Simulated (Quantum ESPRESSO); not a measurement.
# CH2 on Zr(0001), fcc start, 2x2 cell: photoemission fingerprints

What would XPS and UPS show for CH2 on Zr(0001), fcc start, 2x2 cell?

Method: DFT, PBE, plane waves, ultrasoft GBRV pseudopotentials, scalar-relativistic, in Quantum ESPRESSO 7.5.

Report form: the programs' logs are mostly left out.

## Step 1: The structure

The cell holds 4 atoms: 4 Zr. Its edges and angles: a = 3.230 Å, b = 3.230 Å, c = 22.755 Å, α = 90.0°, β = 90.0°, γ = 60.0°. It derives from Zr. Vacuum lies along c.

Coordinates:

```
Zr
1.0
     3.23000    0.00000    0.00000
     1.61500    2.79726    0.00000
     0.00000    0.00000   22.75500
Zr
4
Cartesian
  0.0000 0.0000 15.1891
  3.2300 1.8648 12.7571
  0.0000 0.0000 10.0850
  3.2300 1.8648 7.5000
```

## Step 2: The clean face: planar potential

pp.x writes the bare plus Hartree potential and average.x takes its planar mean, whose flat part in the vacuum is the vacuum level.

The input, pp.in:

```
&inputpp
  prefix = 'pes'
  outdir = './tmp'
  filplot = 'v.dat'
  plot_num = 11
/
```

The input, average.in:

```
1
v.dat
1.0
400
3
3.779
```

The run is started by

```console
$ OMP_NUM_THREADS=1 pp.x -in pp.in > pp.out
$ OMP_NUM_THREADS=1 average.x < average.in > average.out
```

Elapsed: 1.5 s, on 1 MPI rank of Arm Neoverse V2, shared host.

This step gave:

| Item | Value |
| --- | --- |
| work function, upper face | 4.162 eV |
| work function, lower face | 4.182 eV |
| Fermi energy | 4.254 eV |

The planar mean, electrostatic potential oscillates, so the rows of the table below give means over windows of 1 Å about each position, cut where the curve ends. Its maxima inside the range that stand out by 2 % of the span (Å: eV): 8.8: -0.0686, 11.4: 0.236, 14.0: -0.995. Its minima: 7.5: -26.8, 10.1: -26.6, 12.7: -26.6, 15.2: -26.8.

From the Fermi level. Table of planar mean, electrostatic potential by z; means over each step:

```tsv
z (Å)	planar mean, electrostatic potential (eV)
0	4.18
1	4.18
2	4.18
3	4.18
4	4.15
5	3.86
6	1.60
7	-14.3
8	-14.0
9	-2.36
10	-21.4
11	-4.52
12	-7.62
13	-19.5
14	-2.69
15	-20.5
16	-6.76
17	2.79
18	4.00
19	4.14
20	4.16
21	4.16
22	4.16
```

## Step 3: Projected DOS and spectra

projwfc.x splits the states by atom and shell, which the spectra need, since each shell has its own cross section.

The input, projwfc.in:

```
&projwfc
  prefix = 'pes'
  outdir = './tmp'
  filpdos = 'pes'
  ngauss = 0
  degauss = 0.00735
  DeltaE = 0.05
  Emin = -25.75
  Emax = 16.25
/
```

The run is started by

```console
$ OMP_NUM_THREADS=1 mpirun -n 8 projwfc.x -in projwfc.in > projwfc.out
```

The job ended after 3.2 s (8 MPI ranks).

Numbers from this step:

```yaml
zero_of_energy: Fermi level
share_of_occupied_states_in_no_projected_shell: 0.0011 of the occupied states in the window
dos_at_the_fermi_level: 7.381 states/eV/cell
```

The DOS has structure finer than the step of the table below, so its rows give means over 1 eV, whole bins alone (the curve runs from -29.1 to 2.77 eV). Peaks (eV: height): total -27.2: 27.1, -26.8: 27.7, -0.8: 8.29, 0.9: 9.7; Zr 4d -0.8: 6.78, 0.4: 6.75, 0.9: 8.30, 1.7: 6.50; Zr 5p -0.7: 1.22, 0.0: 1.36, 0.7: 1.43, 1.4: 1.14; Zr 5s -4.2: 0.465, -3.8: 0.486, -2.7: 0.744, -2.2: 0.688; Zr 4p -27.2: 26.4, -26.8: 26.9.

Table of DOS by E, zero at the Fermi level; means over each step; values in states/eV/cell:

```tsv
E (eV)	total	Zr 4d	Zr 5p	Zr 5s	Zr 4p
-28	0.0513	2.9e-4	0.00122	1.5e-4	0.0497
-27	19.7	0.156	0.321	0.0836	19.2
-26	4.23	0.0196	0.120	0.00818	4.08
-25	0	0	0	0	0
-24	0	0	0	0	0
-23	0	0	0	0	0
-22	0	0	0	0	0
-21	0	0	0	0	0
-20	0	0	0	0	0
-19	0	0	0	0	0
-18	0	0	0	0	0
-17	0	0	0	0	0
-16	0	0	0	0	0
-15	0	0	0	0	0
-14	0	0	0	0	0
-13	0	0	0	0	0
-12	0	0	0	0	0
-11	0	0	0	0	0
-10	0	0	0	0	0
-9	0	0	0	0	0
-8	0	0	0	0	0
-7	0	0	0	0	0
-6	0	0	0	1.1e-5	0
-5	0.208	0.00166	0.0504	0.156	0
-4	0.615	0.0361	0.250	0.329	0
-3	2.18	0.954	0.658	0.572	0
-2	4.65	3.49	0.691	0.462	0
-1	5.66	4.75	0.716	0.175	0
0	6.28	4.99	1.12	0.135	0
1	7.24	5.98	1.14	0.0773	0
2	4.51	3.90	0.549	0.0337	0
```

Recipe: projected DOS times atomic cross section and asymmetry factor (unpolarised light, 54.7° from the beam), occupied states only, Fermi edge at 77 K, a Lorentzian width of 0.2 eV growing by 0.08 eV per eV of binding energy, and a resolution of 0.6 eV. Each atom is damped by exp[−depth/(λ cos θ)], θ = 0° from the normal, λ from the universal curve. Curves are cut 10 eV under the photon energy, above any shell that the free atom's threshold puts out of reach, or at the lower edge of the window: 11.2 eV at 21.2 eV, 29.2 eV at 60 eV, 29.2 eV at 100 eV, 29.2 eV at 1486.7 eV and 29.2 eV at 8047.8 eV. Matrix elements of the solid and inelastic losses aren't modelled, nor non-dipole terms, which matter above 3 keV.

How the area divides among the shells (%):

```tsv
shell	21.2 eV	60 eV	100 eV	1486.7 eV	8047.8 eV
Zr 5s	0.1	1.0	1.7	0.7	1.9
Zr 4p	0.0	80.9	78.5	87.1	95.2
Zr 4d	99.4	17.7	19.1	11.6	2.3
```

Cross sections used, in Mb an electron:

```tsv
shell	21.2 eV	60 eV	100 eV	1486.7 eV	8047.8 eV
Zr 5s	0.033	0.028	0.016	2.2e-4	7.7e-6
Zr 4p	-	0.21	0.067	0.0024	3.5e-5
Zr 4d	5.5	0.081	0.029	5.6e-4	1.5e-6
```

At the Fermi level the DOS is 7.38 states/eV a cell, and on the broadened curves Zr 4d holds 78 % of the total there.

## Step 4: Relaxing the atoms

System of this step: Zr16H2C. The cell holds 19 atoms: 2 H, 1 C and 16 Zr. Cell: a = 6.460 Å, b = 6.460 Å, c = 24.525 Å, α = 90.0°, β = 90.0°, γ = 60.0°. It derives from Zr. How the cell was made: adsorbate; added: CH2; site: fcc; coverage 0.25 monolayer; cell: 2x2; on one face. Regions: ad, 3 atoms (2 H and 1 C); L1, 4 atoms (4 Zr); L2, 4 atoms (4 Zr); L3, 4 atoms (4 Zr); rest, 4 atoms (4 Zr). Vacuum lies along c.

Levels and vacuum steps follow bond lengths, so the atoms are relaxed first. 8 atoms are held to stand for the bulk. A dipole correction cancels the field between unlike faces.

The input, relax.in:

```
&control
  calculation = 'relax'
  prefix = 'pes'
  outdir = './tmp'
  pseudo_dir = './pp'
  tprnfor = .true.
  nstep = 45
  forc_conv_thr = 0.00117
  tefield = .true.
  dipfield = .true.
/
&system
  ibrav = 0
  nat = 19
  ntyp = 3
  ecutwfc = 40.0
  ecutrho = 200.0
  occupations = 'smearing'
  nbnd = 114
  smearing = 'fd'
  degauss = 0.00367
  edir = 3
  emaxpos = 0.98
  eopreg = 0.04
  eamp = 0.0
/
&electrons
  conv_thr = 1.1e-07
  mixing_beta = 0.3
  electron_maxstep = 120
  mixing_mode = 'local-TF'
/
&ions
/
ATOMIC_SPECIES
H 1.0080 h_pbe_v1.4.uspp.F.UPF
C 12.0110 c_pbe_v1.2.uspp.F.UPF
Zr 91.2240 zr_pbe_v1.uspp.F.UPF
CELL_PARAMETERS angstrom
 6.460000000 0.000000000 0.000000000
 3.230000000 5.594524108 0.000000000
 0.000000000 0.000000000 24.525000000
ATOMIC_POSITIONS crystal
H 0.307555425 0.166666667 0.694189602
H 0.028968447 0.166666667 0.694189602
C 0.168361116 0.166666667 0.668909276
Zr 0.000000000 0.000000000 0.622018349
Zr 0.500000000 0.000000000 0.622018349
Zr 0.000000000 0.500000000 0.622018349
Zr 0.500000000 0.500000000 0.622018349
Zr 0.833333333 0.333333333 0.516615698
Zr 0.333333333 0.333333333 0.516615698
Zr 0.833333333 0.833333333 0.516615698
Zr 0.333333333 0.833333333 0.516615698
Zr 0.000000000 0.000000000 0.411213048 0 0 0
Zr 0.500000000 0.000000000 0.411213048 0 0 0
Zr 0.000000000 0.500000000 0.411213048 0 0 0
Zr 0.500000000 0.500000000 0.411213048 0 0 0
Zr 0.833333333 0.333333333 0.305810398 0 0 0
Zr 0.333333333 0.333333333 0.305810398 0 0 0
Zr 0.833333333 0.833333333 0.305810398 0 0 0
Zr 0.333333333 0.833333333 0.305810398 0 0 0
K_POINTS automatic
6 6 1 0 0 0
```

The run is started by

```console
$ OMP_NUM_THREADS=1 mpirun -n 8 pw.x -nk 4 -in relax.in > relax.out
```

It took 40 min on 8 MPI ranks.

The run was cut off at the time limit before the relaxation met all its tests.

## Step 5: Self-consistent run

First the self-consistent run; potential, DOS and bands follow from it in later steps.

The input, scf.in:

```
&control
  calculation = 'scf'
  prefix = 'pes'
  outdir = './tmp'
  pseudo_dir = './pp'
  tprnfor = .true.
  tefield = .true.
  dipfield = .true.
/
&system
  ibrav = 0
  nat = 19
  ntyp = 3
  ecutwfc = 40.0
  ecutrho = 200.0
  occupations = 'smearing'
  nbnd = 124
  smearing = 'fd'
  degauss = 0.00367
  edir = 3
  emaxpos = 0.98
  eopreg = 0.04
  eamp = 0.0
/
&electrons
  conv_thr = 1.1e-07
  mixing_beta = 0.3
  electron_maxstep = 120
  mixing_mode = 'local-TF'
/
ATOMIC_SPECIES
H 1.0080 h_pbe_v1.4.uspp.F.UPF
C 12.0110 c_pbe_v1.2.uspp.F.UPF
Zr 91.2240 zr_pbe_v1.uspp.F.UPF
CELL_PARAMETERS angstrom
 6.460000090 0.000000000 0.000000000
 3.230000050 5.594521580 0.000000000
 0.000000000 0.000000000 24.525002750
ATOMIC_POSITIONS crystal
H 0.305646680 0.169283660 0.698796760
H 0.027334410 0.169739650 0.698938610
C 0.176375650 0.149301050 0.671649000
Zr 0.001625400 -0.002717400 0.619157260
Zr 0.502271880 -0.003026230 0.618968710
Zr -0.006444370 0.513178210 0.617316830
Zr 0.499547160 0.501178920 0.617011830
Zr 0.834123710 0.332928200 0.519464500
Zr 0.332814920 0.333007480 0.519411740
Zr 0.831835550 0.836654450 0.516527830
Zr 0.332763410 0.834293210 0.519001320
Zr 0.000000000 0.000000000 0.411213050
Zr 0.500000000 0.000000000 0.411213050
Zr 0.000000000 0.500000000 0.411213050
Zr 0.500000000 0.500000000 0.411213050
Zr 0.833333330 0.333333330 0.305810400
Zr 0.333333330 0.333333330 0.305810400
Zr 0.833333330 0.833333330 0.305810400
Zr 0.333333330 0.833333330 0.305810400
K_POINTS automatic
6 6 1 0 0 0
```

The run is started by

```console
$ OMP_NUM_THREADS=1 mpirun -n 8 pw.x -nk 4 -in scf.in > scf.out
```

The job ended after 9.6 min (8 MPI ranks).

This step gave:

```yaml
free_energy: -21766.4726 eV
fermi_energy: 3.906 eV
```

## Step 6: Planar potential and vacuum level

pp.in is that of step 2.

average.in is that of step 2.

The run is started by

```console
$ OMP_NUM_THREADS=1 pp.x -in pp.in > pp.out
$ OMP_NUM_THREADS=1 average.x < average.in > average.out
```

Run time: 3.4 s. Hardware: 1 MPI rank.

This step gave:

| Property | Result |
| --- | --- |
| work function, upper face | 3.724 eV |
| work function, lower face | 4.179 eV |

The planar mean, electrostatic potential oscillates, so the rows of the table below give means over windows of 1 Å about each position, cut where the curve ends. Its maxima inside the range that stand out by 2 % of the span (Å: eV): 8.8: -0.0659, 11.4: 0.0118, 13.9: -0.932. Its minima: 7.5: -26.8, 10.1: -26.6, 12.7: -26.4, 15.1: -26.6.

From the Fermi level. The planar mean, electrostatic potential by z; means over each step:

z (Å), planar mean, electrostatic potential (eV) and a bar from the least value:
```
        0        4.1 ##############################
        1        4.2 ##############################
        2        4.2 ##############################
        3        4.2 ##############################
        4        4.1 ##############################
        5        3.8 ##############################
        6        1.6 ###########################
        7      -14.4 ########
        8      -14.0 #########
        9       -2.4 ######################
       10      -21.4 
       11       -4.6 ####################
       12       -8.5 ###############
       13      -18.7 ###
       14       -2.7 ######################
       15      -20.7 #
       16       -7.0 #################
       17        1.0 ##########################
       18        3.4 #############################
       19        3.7 #############################
       20        3.7 #############################
       21        3.7 #############################
       22        3.7 #############################
       23        3.7 #############################
       24        3.8 ##############################
```

## Step 7: Projected DOS and spectra

The input, projwfc.in:

```
&projwfc
  prefix = 'pes'
  outdir = './tmp'
  filpdos = 'pes'
  ngauss = 0
  degauss = 0.01102
  DeltaE = 0.05
  Emin = -26.09
  Emax = 15.91
/
```

The run is started by

```console
$ OMP_NUM_THREADS=1 mpirun -n 8 projwfc.x -in projwfc.in > projwfc.out
```

Elapsed: 8.2 s, on 8 MPI ranks; 66 s of CPU time.

This step gave:

```yaml
dos_at_the_fermi_level: 26.24 states/eV/cell
```

The DOS has structure finer than the step of the table below, so its rows give means over 1 eV, whole bins alone (the curve runs from -29.3 to 1.28 eV). Peaks (eV: height): total -26.7: 98.3, 1.0: 33.0; Zr 4d -1.8: 18.0, -0.8: 22.5, 0.3: 22.7, 1.0: 27.8; Zr 5p -3.2: 2.75, -2.6: 3.86, -0.6: 4.00, 0.2: 4.86; Zr 5s -4.7: 1.23, -3.9: 1.83, -3.2: 2.43, -2.6: 3.14; C 2p -7.0: 3.56, -4.4: 1.89, -3.0: 1.34.

The DOS by E, zero at the Fermi level; means over each step; 7 of 8 lines; values in states/eV/cell:

```tsv
E (eV)	total	Zr 4d	Zr 5p	Zr 5s	C 2p	H 1s	C 2s
-28	0.440	0.00275	0.00917	0.00151	1.5e-4	5.7e-5	1.0e-4
-27	74.4	0.598	1.19	0.325	0.0596	0.0149	0.0228
-26	21.2	0.108	0.578	0.0433	0.00649	0.00111	9.3e-4
-25	0	0	0	0	0	0	0
-24	0	0	0	0	0	0	0
-23	0	0	0	0	0	0	0
-22	0	0	0	0	0	0	0
-21	0	0	0	0	0	0	0
-20	0	0	0	0	0	0	0
-19	0	0	0	0	0	0	0
-18	0	0	0	0	0	0	0
-17	0	0	0	0	0	0	0
-16	0	0	0	0	0	0	0
-15	0	0	0	0	0	0	0
-14	0	0	0	0	0	0	0
-13	1.69	0.109	0.153	0.0666	0.0550	0.498	0.796
-12	0.307	0.0198	0.0279	0.0119	0.01000	0.0902	0.144
-11	0	0	0	0	0	0	0
-10	0	0	0	0	0	0	0
-9	0	0	0	0	0	0	0
-8	3.7e-4	2.9e-5	1.4e-5	1.1e-5	1.9e-4	1.2e-4	0
-7	2.00	0.159	0.0702	0.0537	1.03	0.667	4.3e-6
-6	0.00190	5.5e-5	1.4e-4	0.00150	1.7e-4	3.0e-5	0
-5	1.86	0.232	0.304	0.714	0.487	0.0975	0.0258
-4	3.21	0.433	0.950	1.18	0.507	0.0961	0.0436
-3	9.67	4.08	2.57	2.22	0.770	0.0116	0.0179
-2	18.5	13.8	2.68	1.72	0.301	0.0224	0.0224
-1	22.1	18.2	2.90	0.676	0.171	0.0194	0.0173
0	24.4	19.3	4.21	0.528	0.128	0.0244	0.0172
```

Simulated valence spectra by photon energy, shown to 13 eV, since a deeper line would dwarf them at some energies; the 100 % can be that line's tail at the edge; this run's widths, added to any smearing of the DOS itself: Gaussian 0.1 eV, Lorentzian 0.05 eV plus 0.05 an eV of depth. Intensity against binding energy, zero at the Fermi level; values in % of the maximum within 13 eV:

```tsv
binding energy (eV)	21.2 eV	40.8 eV	1486.7 eV	5414.7 eV	8047.8 eV
-1.0	0.888	1.13	1.41	2.59	3.19
-0.5	1.87	2.15	2.41	3.65	4.30
0.0	49.9	50.5	50.4	51.2	51.4
0.5	83.7	87.0	83.4	85.0	86.0
1.0	89.5	89.2	89.5	88.8	88.3
1.5	68.9	73.2	68.1	70.6	73.0
2.0	68.3	69.8	70.4	81.6	91.2
2.5	45.4	48.0	49.3	69.7	86.5
3.0	22.4	35.4	22.7	41.7	57.3
3.5	7.63	13.5	9.76	24.9	37.0
4.0	4.87	9.97	6.70	19.8	30.4
4.5	9.90	25.5	7.22	17.6	26.0
5.0	3.12	7.99	3.70	11.5	17.7
5.5	1.03	2.62	1.80	5.27	7.57
6.0	0.855	2.33	1.43	3.88	5.25
6.5	1.82	5.22	1.53	3.91	5.20
7.0	9.16	26.4	2.73	5.48	7.13
7.5	2.51	7.39	1.65	4.16	5.49
8.0	0.674	2.19	1.39	3.91	5.17
8.5	0.344	1.31	1.38	4.00	5.30
9.0	0.224	1.04	1.43	4.18	5.53
9.5	0.164	0.949	1.49	4.39	5.81
10.0	0.128	0.957	1.58	4.65	6.15
10.5	0.105	1.05	1.69	4.96	6.55
11.0	0.0879	1.30	1.85	5.35	7.06
11.5	-	1.93	2.12	5.92	7.79
12.0	-	4.18	2.87	7.19	9.37
12.5	-	12.6	5.33	11.0	14.0
```

Maxima picked by a test of local sharpness, so broad peaks and shoulders can be missing; peaks within 0.45 eV of a curve's cut are left out. Valence peaks, by row:

```tsv
photon energy (eV)	binding energy (eV)	height (% of the maximum within 13 eV)	main shell	its share (%)
21.2	7.046	9.62	C 2p	56.28
21.2	4.496	10.07	C 2p	46.37
21.2	1.846	77.76	Zr 4d	97.79
21.2	0.7956	100	Zr 4d	98.89
21.2	0.1456	78.99	Zr 4d	98.85
40.8	26.75	228.4	Zr 4p	99.13
40.8	12.65	13.72	C 2s	57.73
40.8	7.046	27.77	C 2p	71.56
40.8	4.496	25.95	C 2p	66.07
40.8	1.796	82.42	Zr 4d	92.11
40.8	0.7956	100	Zr 4d	96.6
40.8	0.1456	79.94	Zr 4d	96.76
1487	26.75	705.6	Zr 4p	99.7
1487	12.65	5.699	C 2s	47.55
1487	4.496	7.298	Zr 4d	51.37
1487	1.846	78.09	Zr 4d	92.67
1487	0.7956	100	Zr 4d	95.19
1487	0.1456	79.73	Zr 4d	94.51
5415	26.75	2186	Zr 4p	99.81
5415	12.65	11.56	Zr 4p	53.82
5415	7.046	5.582	Zr 4p	57.25
5415	4.496	17.69	Zr 5s	57.43
5415	1.846	86.25	Zr 4d	71.46
5415	0.7956	100	Zr 4d	81.57
5415	0.1456	81.2	Zr 4d	79.76
8048	26.75	2900	Zr 4p	99.8
8048	12.65	14.75	Zr 4p	55.97
8048	7.046	7.264	Zr 4p	58.36
8048	4.496	26.12	Zr 5s	67.31
8048	2.546	87.05	Zr 5s	50.63
8048	2.146	90.19	Zr 4d	48.72
8048	1.896	93.84	Zr 4d	56.9
8048	0.7956	100	Zr 4d	72.2
8048	0.1456	81.78	Zr 4d	70.15
```

The intensity has structure finer than the step of the table below, so its rows give means over 1 eV, whole bins alone (the curve runs from -29.3 to 1.38 eV). Peaks (eV: height): C K -7.0: 99.6, -4.5: 95.0, -3.0: 89.3; C K, E along x -7.0: 294; C K, E along y -3.0: 238; C K, E along z -4.5: 265; Zr L-beta2 -1.1: 100.0.

Shapes are the site's partial DOS without matrix elements, which overweights lines from ligand s bands. Intensity against emission energy less the core level's binding energy, zero at the Fermi level; means over each step; values in % of the unpolarised maximum:

```tsv
emission energy less the core level's binding energy (eV)	C K	C K, E along x	C K, E along y	C K, E along z	Zr L-beta2
-28	1.48	1.86	1.15	1.41	1.08
-27	2.90	3.73	2.43	2.53	1.48
-26	1.81	2.39	1.65	1.39	1.27
-25	0.643	0.850	0.571	0.505	0.808
-24	0.313	0.417	0.257	0.266	0.547
-23	0.211	0.285	0.159	0.190	0.437
-22	0.173	0.237	0.119	0.164	0.395
-21	0.161	0.222	0.101	0.159	0.386
-20	0.162	0.226	0.0937	0.167	0.398
-19	0.175	0.243	0.0929	0.188	0.424
-18	0.198	0.273	0.0971	0.225	0.463
-17	0.238	0.317	0.106	0.290	0.518
-16	0.306	0.382	0.122	0.415	0.593
-15	0.453	0.476	0.154	0.729	0.703
-14	1.03	0.616	0.265	2.23	0.886
-13	4.06	0.837	0.812	10.5	1.16
-12	3.30	1.21	0.682	8.01	1.30
-11	1.34	1.92	0.331	1.78	1.40
-10	1.66	3.56	0.349	1.09	1.67
-9	3.62	9.20	0.451	1.21	2.15
-8	24.1	69.7	0.642	1.81	3.00
-7	82.8	244	1.02	3.67	4.32
-6	23.9	52.9	2.06	16.8	6.38
-5	58.8	8.29	8.06	160	11.1
-4	73.4	4.00	56.7	159	22.0
-3	79.3	3.53	205	29.3	48.1
-2	43.8	3.97	111	16.5	83.6
-1	26.2	4.48	55.6	18.3	97.4
0	10.8	2.98	17.0	11.4	66.8
```

Recipe: projected DOS times atomic cross section and asymmetry factor (linear light, 54.7° from the polarisation), occupied states only, Fermi edge at 300 K, a Lorentzian width of 0.05 eV growing by 0.05 eV per eV of binding energy, and a resolution of 0.1 eV. Each atom is damped by exp[−depth/(λ cos θ)], θ = 30° from the normal, λ from the universal curve. Curves are cut 10 eV under the photon energy, above any shell that the free atom's threshold puts out of reach, or at the lower edge of the window: 11.2 eV at 21.2 eV, 29.3 eV at 40.8 eV, 29.3 eV at 1486.7 eV, 29.3 eV at 5414.7 eV and 29.3 eV at 8047.8 eV. Matrix elements of the solid and inelastic losses aren't modelled, nor non-dipole terms, which matter above 3 keV.

How the area divides among the shells (%):

```tsv
shell	21.2 eV	40.8 eV	1486.7 eV	5414.7 eV	8047.8 eV
C 2p	5.7	6.1	0.0	0.0	0.0
Zr 5s	0.1	0.2	0.7	1.4	1.8
Zr 4p	0.0	64.6	87.5	94.7	95.4
Zr 4d	92.5	26.5	11.1	3.3	2.2
```

At the Fermi level the DOS is 26.24 states/eV a cell, and on the broadened curves Zr 4d holds 80 % of the total there.

(Continued in part 2 of 2.)

[Logs are printed without paths, hosts, clocks, repeated set-up lines and the standing remarks that a program may print on its own settings, such as how far it seeks lower states.]

[Hosts, paths, dates, database ids (printed as entryN), source tags and the programs' standing remarks are cut or masked in the printed files.]

[Maps of the electrostatic potential energy from the unnamed code leave out the sawtooth potential of an applied field or a dipole correction, so their vacuum need not be flat; work functions include it.]
